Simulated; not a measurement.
# ScBr3 monolayer in a perpendicular field, part 2 of 2

Wanted: the out-of-plane response of the ScBr3 monolayer. A positive field points along +c.

Plane-wave DFT, PBE-D3(BJ), built-in PAW.

So far. Step 2 (Relaxing the slab): The lattice constant a goes from 7.152 to 6.665 Å.

## Step 3: Atoms held, field 0

A sawtooth potential applies the field, turning back in the middle of the vacuum. With the dipole correction the typed value is the field outside the slab. The induced dipole is small, so the SCF threshold is tight.

The cell differs from the one that the last finished run ended in (c 37.562 → 21.067 Å).

input.yaml

```yaml
crystal:
  lattice:
    - [6.6652357676, 0.0, 0.0]
    - [-3.3326178838, 5.7722634969, 0.0]
    - [0.0, 0.0, 21.0671216334]
  atoms:
    - { symbol: Br, position: [0.648412852, 0.0, 0.4272059637] }
    - { symbol: Br, position: [0.0, 0.648412852, 0.4272059637] }
    - { symbol: Br, position: [0.351587148, 0.351587148, 0.4272059637] }
    - { symbol: Sc, position: [0.3333333333, 0.6666666667, 0.5] }
    - { symbol: Sc, position: [0.6666666667, 0.3333333333, 0.5] }
    - { symbol: Br, position: [0.351587148, 0.0, 0.5727940363] }
    - { symbol: Br, position: [0.0, 0.351587148, 0.5727940363] }
    - { symbol: Br, position: [0.648412852, 0.648412852, 0.5727940363] }
kpoints:
  mp_grid: { grid: [6, 6, 1] }
  band_path:
    path: [[0, 0, 0], [0.5, 0, 0], [0.33333333, 0.33333333, 0], [0, 0, 0]]
    npoints: 16
hamiltonian:
  xc: pbe
  dispersion: d3bj
scf:
  occupations: { method: fermi_dirac, width: 0.02585 }
  convergence: { dr2_threshold: 1.0e-10 }
efield:
  axis: 3
  dipole_correction: true
  ramp_position: 0.97
  ramp_width: 0.06
  amplitude: 0
output:
  dos: { projected: true, e_range: [-6, 5] }
  write_potential: true
  write_density: true
  volumetric_format: npy
  elf: true
```

Launch:

```
$ dft run input.yaml --threads 4 --pin off --max-ram 6144MiB --backend cpu --events-out ev --progress --plain --runs-dir out
```

Numbers of over 12 decimals in the logs are rounded to 6 here.

What it wrote:

```text
[...]
Crystal: 8 atoms, lattice volume = 810.526 Å³
Basis set: ecut = 420 eV, 15803 PW (Γ)
Bands: 40, of which v1, the nominal top of the filled ones, is band 32 counted from 1 (31 counted from 0)
Symmetry: 6 space group operations
k-points: 7 of 36 (time reversal used)
[...]
SCF iter   1: F=—  HF=-20986.112262 eV  |F-HF|=—  |Δ(HF+E_count)|=         —  Δρ=4.80e-4  dr2=2.11e-3  ethr=1.77e-3  p=0.000 e·Å  D=3.01e-14 V/Å  ΔV_dip=-0.00 eV  dr2_dipole=1.87e-9  V_vac-E_F(+/−)=5.67/5.67 eV  ⟨swp⟩=8.6  Hψ=1318  notcnv=0
efield: sawtooth ramp at fractional position 0.9700 (set: `efield.ramp_position`, or a place that a band, a saddle search or an elastic batch's reference lends), width 0.0600; the density the first Hamiltonian is built on has a dipole p = 0.000 e·Å; the dipole correction subtracts the counter field D = 3.01e-14 V/Å, which shifts the + side's vacuum level by -0.00 eV against the − side's; the planar-averaged density in the ramp window peaks in size at 9.6e-7 e/Å³
[...]
SCF iter   2: F=—  HF=-20986.115878 eV  |F-HF|=—  |Δ(HF+E_count)|=   3.62e-3  Δρ=2.35e-4  dr2=3.86e-4  ethr=3.30e-6  p=0.000 e·Å  D=6.77e-6 V/Å  ΔV_dip=-0.00 eV  dr2_dipole=2.99e-9  V_vac-E_F(+/−)=5.68/5.68 eV  ⟨swp⟩=2.9  Hψ=705  notcnv=0  defer=14
[...]
SCF iter   9: F=-20986.116797 eV  HF=-20986.116797 eV  |F-HF|=1.35e-10  |Δ(HF+E_count)|=  8.22e-10  Δρ=8.07e-8  dr2=9.34e-11  ethr=1.00e-12  p=0.000 e·Å  D=7.45e-8 V/Å  ΔV_dip=-0.00 eV  dr2_dipole=4.60e-13  V_vac-E_F(+/−)=5.70/5.70 eV  ⟨swp⟩=7.7  Hψ=949  notcnv=0
SCF 1 converged in 9 iterations: F = -20986.116797 eV  dr2 = 9.34e-11
[...]
NSCF: frozen V_eff on 49 k-points
efield: sawtooth ramp at fractional position 0.9700 (kept from the solve that this one continues, or follows in the run), width 0.0600; the density the first Hamiltonian is built on has a dipole p = 0.000 e·Å; the dipole correction subtracts the counter field D = 7.45e-8 V/Å, which shifts the + side's vacuum level by -0.00 eV against the − side's; the planar-averaged density in the ramp window peaks in size at 4.8e-8 e/Å³
WARN: The output density's exchange-correlation potential varies sharply where the density is thin. Do not read a vacuum level from v_tot or v_xc, or from such a field of the output density. On a cell that repeats whose density bears no net charge and no dipole along the vacuum's axis use v_es (v_loc + v_h of the components); under efield.dipole_correction with no amplitude use v_es + v_field, which holds any externa [...]
SCF converged after 9 iterations
Free energy (F): -20986.116797 eV
[...]
Internal energy: -20986.116797 eV  (E = F + TS)
E sigma→0 (E₀):  -20986.116797 eV
Fermi energy:    -2.786106 eV
Dipole field:    D = -0.000000 V/Å  (p = -0.000002 e·Å, saw-weighted, corrected)
Work function:   Φ+ = 5.6984 eV   Φ− = 5.6984 eV
Levels:          The Fermi level and band energies are counted from a zero that moves with the ramp; work functions are not
[...]
--- Band table (eV; the first three rows and the last of 7) ---
  k-point 0: bands = [... 28 lower, -4.5542, -4.5542, -4.2743, -4.2743, -0.9640, -0.9640, -0.9367, -0.8677, ... 4 higher]
  k-point 1: bands = [... 28 lower, -4.6245, -4.5513, -4.5488, -4.3379, -1.0555, -0.9900, -0.9399, -0.7351, ... 4 higher]
  k-point 2: bands = [... 28 lower, -4.9202, -4.6513, -4.5379, -4.3956, -1.1712, -1.1397, -0.8968, -0.7440, ... 4 higher]
  k-point 6: bands = [... 28 lower, -4.7921, -4.7602, -4.5359, -4.5359, -1.2400, -1.2400, -1.0254, -0.7363, ... 4 higher]
```

Elapsed: 14 s, on 4 threads of AMD EPYC 7R43, shared host; peak memory 1.6 GiB.

In the SCF lines HF is the Harris–Foulkes energy and dr2 the Hartree energy of the density residual, in eV; the loop may stop once dr2 is under the threshold and the program's other checks hold. Hψ counts applications of the Hamiltonian.

This step gave:

| Quantity | Value |
| --- | --- |
| dipole along the normal | -1.70e-6 e·Å |
| gap along the path | 3.005 eV |
| smallest direct gap along the path | 3.089 eV |
| ionisation energy, upper face | 7.187 eV |
| electron affinity, upper face | 4.182 eV |
| gap, the smaller of path and mesh | 3.005 eV |

Running mean over a fixed 2.8 Å (it still follows the layers) of the planar mean; the ramp of the sawtooth is left out. Electron's electrostatic potential energy less the Fermi level against z:

| z (Å) | electron's electrostatic potential energy less the Fermi level (eV) |
| --- | --- |
| 2.93 | 5.70 |
| 3.36 | 5.70 |
| 3.80 | 5.70 |
| 4.10 | 5.70 |
| 4.54 | 5.70 |
| 4.97 | 5.70 |
| 5.41 | 5.69 |
| 5.85 | 5.68 |
| 6.14 | 5.65 |
| 6.58 | 5.52 |
| 7.02 | 4.94 |
| 7.46 | 3.24 |
| 7.90 | 1.05 |
| 8.34 | -0.606 |
| 8.63 | -1.38 |
| 9.07 | -2.75 |
| 9.51 | -4.06 |
| 9.95 | -4.36 |
| 10.39 | -4.04 |
| 10.68 | -4.04 |
| 11.12 | -4.36 |
| 11.56 | -4.06 |
| 12.00 | -2.75 |
| 12.44 | -1.38 |
| 12.73 | -0.606 |
| 13.17 | 1.05 |
| 13.61 | 3.24 |
| 14.04 | 4.94 |
| 14.48 | 5.52 |
| 14.92 | 5.65 |
| 15.22 | 5.68 |
| 15.65 | 5.69 |
| 16.09 | 5.70 |
| 16.53 | 5.70 |
| 16.97 | 5.70 |
| 17.26 | 5.70 |
| 17.70 | 5.70 |
| 18.14 | 5.70 |

The density of states has structure finer than the step of the table below, so its rows give means over 0.25 eV, whole bins alone (the curve runs from -6 to 2.88 eV). Peaks (eV: height): -3.740: 45.7, -3.350: 38.1, -2.800: 83.5, -2.440: 31.9, -1.750: 35.1, 1.550: 41.3, 2.050: 56.0.

Density of states against energy, zero at the Fermi level of the run, which the smearing sets inside the gap; means over each step:

| energy (eV) | density of states (states/eV a cell) |
| --- | --- |
| -4.75 | 0 |
| -4.50 | 7.01 |
| -4.25 | 7.39 |
| -4.00 | 2.46 |
| -3.75 | 18.6 |
| -3.50 | 10.9 |
| -3.25 | 11.4 |
| -3.00 | 11.3 |
| -2.75 | 14.4 |
| -2.50 | 12.4 |
| -2.25 | 11.6 |
| -2.00 | 12.5 |
| -1.75 | 13.4 |
| -1.50 | 3.53 |
| -1.25 | 0 |
| -1.00 | 0 |
| -0.75 | 0 |
| -0.50 | 0 |
| -0.25 | 0 |
| 0.00 | 0 |
| 0.25 | 0 |
| 0.50 | 0 |
| 0.75 | 0 |
| 1.00 | 0 |
| 1.25 | 0 |
| 1.50 | 10.2 |
| 1.75 | 12.7 |
| 2.00 | 12.0 |
| 2.25 | 13.1 |
| 2.50 | 0 |

Projected DOS per atom over height of the atomic layer and energy from the Fermi level. Layers: Br3 Sc2 Br3 from below.

Ten even steps from '_' (0.0 states/eV) to '@' (5.4 states/eV), each cell a mean:
```
______
__%%__
__@@__
__**__
______
______
______
______
______
______
______
==__==
--__--
--__--
--..--
--..--
--..--
..__..
..__..
______
______
______
```
Columns: height of the atomic layer (Å) from 9 to 12.1; rows upwards: energy from the Fermi level (eV) from -5.96 to 2.86.

Electronic bands along the path, in eV, zero at the Fermi level of the run, which the smearing sets inside the gap:

| point | band 29 | band 30 | band 31 | band 32 | band 33 | band 34 | band 35 | band 36 |
| --- | --- | --- | --- | --- | --- | --- | --- | --- |
| Γ | -1.77 | -1.77 | -1.49 | -1.49 | 1.82 | 1.82 | 1.85 | 1.92 |
| halfway | -2.08 | -1.83 | -1.76 | -1.60 | 1.68 | 1.72 | 1.87 | 2.07 |
| M | -2.09 | -1.90 | -1.78 | -1.57 | 1.52 | 1.60 | 1.91 | 2.00 |
| halfway | -2.00 | -1.94 | -1.76 | -1.66 | 1.54 | 1.57 | 1.83 | 2.03 |
| K | -2.01 | -1.97 | -1.75 | -1.75 | 1.55 | 1.55 | 1.76 | 2.05 |
| halfway | -1.92 | -1.86 | -1.77 | -1.66 | 1.67 | 1.67 | 1.85 | 2.06 |
| Γ | -1.77 | -1.77 | -1.49 | -1.49 | 1.82 | 1.82 | 1.85 | 1.92 |

Electrostatic potential energy in the ca plane at fractional y = 0.333, with atoms of Br and Sc within 0.2 Å of it. With pseudopotentials it is smooth inside the atoms' cores, unlike the true potential.

Ten even steps from '0' (-54 eV) to '9' (3 eV), each cell a mean:
```
99999999999999999999999999600017999999999999
99999999999999999999999999841158999999999999
99999999999999999999998888887789999999999999
99999999999999999999987655788999999999999999
99999999999999999999986201578999999999999999
99999999999999999999985000378999999999999999
99999999999999999999985100378999999999999999
99999999999999999999987423689999999999999999
99999999999999999999888777889999999999999999
99999999999999999985357888999999999999999999
99999999999999999950004899999999999999999999
99999999999999999830003899999999999999999999
99999999999999999850004899999999999999999999
99999999999999999984347999999999999999999999
99999999999999999998889999999999999999999999
99999999999999999999999999976689999999999999
99999999999999999999999999730048999999999999
99999999999999999999999999600007999999999999
```
Columns run along c (16.0 Å, from fractional 0.08 to 0.84 of the cell; values clipped at the 3rd and 97th percentile), rows up along a (6.7 Å). Atoms in or near the plane, at fractional coordinates: Br at (0.43, 0.35), Sc at (0.50, 0.67), Br at (0.57, 0.00).

Valence density in the ca plane at fractional y = 0.333, with atoms of Br and Sc within 0.2 Å of it. It is the smooth field of the valence electrons, not physical close to the nuclei.

Ten steps, logarithmic in the rise over the least value, from '0' (0.0 e/Å³) to '9' (7.1 e/Å³), each cell a mean:
```
00000000000000000000000113554564210000000000
00000000000000000000111113456654200000000000
00000000000000000001111123345442100000000000
00000000000000000001112465433321000000000000
00000000000000000001124798632110000000000000
00000000000000000000126999731100000000000000
00000000000000000001125899731100000000000000
00000000000000000011224677421100000000000000
00000000000000000123443333211110000000000000
00000000000000001245554321111100000000000000
00000000000000001356555421111000000000000000
00000000000000002455355421000000000000000000
00000000000000001355555421000000000000000000
00000000000000001245554311111110000000000000
00000000000000000123443211223321000000000000
00000000000000000011221112345542100000000000
00000000000000000000000012455554200000000000
00000000000000000000000013554464210000000000
```
Columns run along c (16.0 Å, from fractional 0.08 to 0.84 of the cell), rows up along a (6.7 Å). Atoms in or near the plane, at fractional coordinates: Br at (0.43, 0.35), Sc at (0.50, 0.67), Br at (0.57, 0.00).

ELF in the ca plane at fractional y = 0.333, with atoms of Br and Sc within 0.2 Å of it. It is the smooth field of the valence electrons, not physical close to the nuclei.

Values, 10 rows by 16 columns, each cell a mean:
```
0.00 0.00 0.00 0.00 0.00 0.00 0.02 0.05 0.10 0.71 0.41 0.82 0.33 0.02 0.00 0.00
0.00 0.00 0.00 0.00 0.00 0.00 0.03 0.08 0.09 0.40 0.79 0.61 0.15 0.01 0.00 0.00
0.00 0.00 0.00 0.00 0.00 0.00 0.02 0.06 0.49 0.50 0.20 0.11 0.01 0.00 0.00 0.00
0.00 0.00 0.00 0.00 0.00 0.00 0.04 0.08 0.50 0.49 0.05 0.02 0.00 0.00 0.00 0.00
0.00 0.00 0.00 0.00 0.00 0.08 0.42 0.60 0.36 0.22 0.08 0.03 0.00 0.00 0.00 0.00
0.00 0.00 0.00 0.00 0.02 0.29 0.79 0.68 0.63 0.07 0.07 0.02 0.00 0.00 0.00 0.00
0.00 0.00 0.00 0.00 0.03 0.37 0.81 0.18 0.72 0.10 0.02 0.01 0.00 0.00 0.00 0.00
0.00 0.00 0.00 0.00 0.01 0.25 0.77 0.77 0.64 0.13 0.27 0.13 0.01 0.00 0.00 0.00
0.00 0.00 0.00 0.00 0.00 0.05 0.33 0.54 0.24 0.53 0.82 0.65 0.16 0.01 0.00 0.00
0.00 0.00 0.00 0.00 0.00 0.00 0.02 0.04 0.10 0.73 0.35 0.82 0.33 0.02 0.00 0.00
```
Columns run along c (16.0 Å, from fractional 0.08 to 0.84 of the cell), rows up along a (6.7 Å). Atoms in or near the plane, at fractional coordinates: Br at (0.43, 0.35), Sc at (0.50, 0.67), Br at (0.57, 0.00).

The gap is 3.00 eV, with the valence edge 7.19 eV and the conduction edge 4.18 eV under the upper vacuum level.

## Step 4: Atoms held, field 0.1 V/Å

input.yaml, as its differences from that of step 3:

```diff
@@ -30,5 +30,4 @@
   ramp_width: 0.06
-  amplitude: 0
+  amplitude: 0.1
 output:
-  dos: { projected: true, e_range: [-6, 5] }
   write_potential: true
@@ -36,2 +35 @@
   volumetric_format: npy
-  elf: true
```

What it wrote:

```text
[...]
Crystal: 8 atoms, lattice volume = 810.526 Å³
Basis set: ecut = 420 eV, 15803 PW (Γ)
Bands: 40, of which v1, the nominal top of the filled ones, is band 32 counted from 1 (31 counted from 0)
Symmetry: 6 space group operations
k-points: 7 of 36 (time reversal used)
[...]
k-point 0: bands = [... 28 lower, -4.5551, -4.5551, -4.2737, -4.2737, -0.9643, -0.9643, -0.9370, -0.8680, ... 4 higher]
  k-point 1: bands = [... 28 lower, -4.6258, -4.5610, -4.5390, -4.3373, -1.0558, -0.9903, -0.9401, -0.7354, ... 4 higher]
  k-point 2: bands = [... 28 lower, -4.9198, -4.6516, -4.5378, -4.3950, -1.1715, -1.1400, -0.8970, -0.7442, ... 4 higher]
  k-point 6: bands = [... 28 lower, -4.7937, -4.7601, -4.5347, -4.5347, -1.2402, -1.2402, -1.0257, -0.7366, ... 4 higher]
[key lines of the parts left out:]
SCF converged after 11 iterations
Free energy (F): -20986.121663 eV
Fermi energy:    -2.785953 eV
Dipole field:    D = 0.021727 V/Å  (p = 0.097321 e·Å, saw-weighted, corrected)
```

The job ended after 14 s (4 threads; peak memory 1.5 GiB; 55 s of CPU time).

The dipole is 0.0973 e·Å, and the gap 3.004 eV.

## Step 5: Atoms held, field -0.1 V/Å

input.yaml, as its differences from that of step 4:

```diff
@@ -30,3 +30,3 @@
   ramp_width: 0.06
-  amplitude: 0.1
+  amplitude: -0.1
 output:
```

What it wrote:

```text
[...]
Crystal: 8 atoms, lattice volume = 810.526 Å³
Basis set: ecut = 420 eV, 15803 PW (Γ)
Bands: 40, of which v1, the nominal top of the filled ones, is band 32 counted from 1 (31 counted from 0)
Symmetry: 6 space group operations
k-points: 7 of 36 (time reversal used)
[...]
k-point 0: bands = [... 28 lower, -4.5551, -4.5551, -4.2737, -4.2737, -0.9643, -0.9643, -0.9370, -0.8680, ... 4 higher]
  k-point 1: bands = [... 28 lower, -4.6258, -4.5610, -4.5390, -4.3373, -1.0558, -0.9903, -0.9401, -0.7354, ... 4 higher]
  k-point 2: bands = [... 28 lower, -4.9198, -4.6516, -4.5378, -4.3950, -1.1715, -1.1400, -0.8970, -0.7442, ... 4 higher]
  k-point 6: bands = [... 28 lower, -4.7937, -4.7601, -4.5347, -4.5347, -1.2402, -1.2402, -1.0257, -0.7366, ... 4 higher]
[key lines of the parts left out:]
SCF converged after 11 iterations
Free energy (F): -20986.121663 eV
Fermi energy:    -2.785953 eV
Dipole field:    D = -0.021727 V/Å  (p = -0.097321 e·Å, saw-weighted, corrected)
```

Run time: 14 s. Hardware: 4 threads; peak memory 1.5 GiB; 54 s of CPU time.

The dipole is -0.0973 e·Å, and the gap 3.004 eV.

## Step 6: Response, atoms held

This step: plane-wave DFT, PBE-D3(BJ), built-in PAW; response to a field along the normal, atoms held.

The dipoles give the slope, and the difference of two potentials shows where the field is screened.

Numbers from this step:

* equivalent conductor thickness p/(ε₀AE): 4.577 Å
* distance between the outer atoms: 3.067 Å

Dipole of the cell against applied field:

| applied field (V/Å) | dipole of the cell (e·Å) |
| --- | --- |
| -0.1000 | -0.0973 |
| 0.0000 | -1.7e-6 |
| 0.1000 | 0.0973 |

Local field over the applied field, running mean. From the potentials at -0.1 and 0.1 V/Å; running mean over 2.5 Å. The local field over applied field by z:

| z (Å) | local field over applied field |
| --- | --- |
| 4.10 | 1.000 |
| 4.39 | 1.000 |
| 4.83 | 0.999 |
| 5.12 | 0.997 |
| 5.56 | 0.992 |
| 5.85 | 0.984 |
| 6.14 | 0.970 |
| 6.58 | 0.925 |
| 6.88 | 0.871 |
| 7.17 | 0.797 |
| 7.61 | 0.658 |
| 7.90 | 0.558 |
| 8.34 | 0.408 |
| 8.63 | 0.319 |
| 8.92 | 0.249 |
| 9.36 | 0.187 |
| 9.66 | 0.172 |
| 9.95 | 0.166 |
| 10.39 | 0.161 |
| 10.68 | 0.161 |
| 11.12 | 0.166 |
| 11.41 | 0.172 |
| 11.70 | 0.187 |
| 12.14 | 0.249 |
| 12.44 | 0.319 |
| 12.73 | 0.408 |
| 13.17 | 0.558 |
| 13.46 | 0.658 |
| 13.90 | 0.797 |
| 14.19 | 0.871 |
| 14.48 | 0.925 |
| 14.92 | 0.970 |
| 15.22 | 0.984 |
| 15.51 | 0.992 |
| 15.95 | 0.997 |
| 16.24 | 0.999 |
| 16.68 | 1.000 |
| 16.97 | 1.000 |

Electrons, planar mean, per unit field. Table of induced electron density by z:

z (Å), induced electron density (e/Å³ per V/Å) and a bar from the least value:
```
      4.5    0.00000 ###############
      5.0    0.00001 ###############
      5.5    0.00003 ###############
      6.0    0.00009 ###############
      6.5    0.00030 ################
      7.0    0.00087 ###################
      7.5    0.00216 ########################
      8.0    0.00357 ##############################
      8.5    0.00223 ########################
      9.0    0.00082 ###################
      9.5   -0.00026 ##############
     10.0   -0.00140 #########
     10.5   -0.00009 ###############
     11.0    0.00130 #####################
     11.5    0.00051 #################
     12.0   -0.00073 ############
     12.5   -0.00194 #######
     13.0   -0.00361 
     13.5   -0.00239 #####
     14.0   -0.00099 ###########
     14.5   -0.00035 ##############
     15.0   -0.00011 ###############
     15.5   -0.00003 ###############
     16.0   -0.00001 ###############
     16.5    0.00000 ###############
```

The smaller of the gaps on the path and on the k-mesh, counted as 0 under 0.03 eV; in a wide-gap layer a fall can come from a state in the tilted vacuum. The gap stays at 3.00 eV for applied field from -0.1 to 0.1 V/Å.

By hand: between -0.1 and 0.1 V/Å the dipole changes by 0.1946 e·Å, a slope of 0.9732 e·Å²/V. A perfect conductor of thickness t has p = ε₀AEt, so t = 180.95 × 0.9732 / 38.473 = 4.58 Å (e/ε₀ = 180.95 V·Å, A in Å²).

The induced dipole is that of a conductor 4.58 Å thick.

## Step 7: What came out

| Item | Value |
| --- | --- |
| gap without field | 3.00 eV |
| ionisation energy, upper face | 7.19 eV |
| electron affinity, upper face | 4.18 eV |
| equivalent conductor thickness, atoms held | 4.58 Å |

The induced dipole equals that of a perfect conductor 4.58 Å thick, while the outer atoms lie 3.07 Å apart; an out-of-plane ε follows only once a thickness t is chosen, by 1 − 1/ε = 4.58 Å / t. The gap stays within 0.01 eV of 3.00 eV over the fields run, up to 0.1 V/Å in size. Semilocal functionals give gaps that are too small, and excitons are not included. Spin-orbit coupling is left out.

[Logs are printed without paths, hosts, clocks, repeated set-up lines and the standing remarks that a program may print on its own settings, such as how far it seeks lower states.]

[Hosts, paths, dates, database ids (printed as entryN), source tags and the programs' standing remarks are cut or masked in the printed files.]

[Maps of the electrostatic potential energy from the program leave out the sawtooth potential of an applied field or a dipole correction, so their vacuum need not be flat; planar profiles and work functions include it.]

[The density of states shown here was stored with 400 of the rows of the run's finer table, so its peaks can read low, often by over a quarter, or be missed, and its means over a window can be off by a tenth or more.]
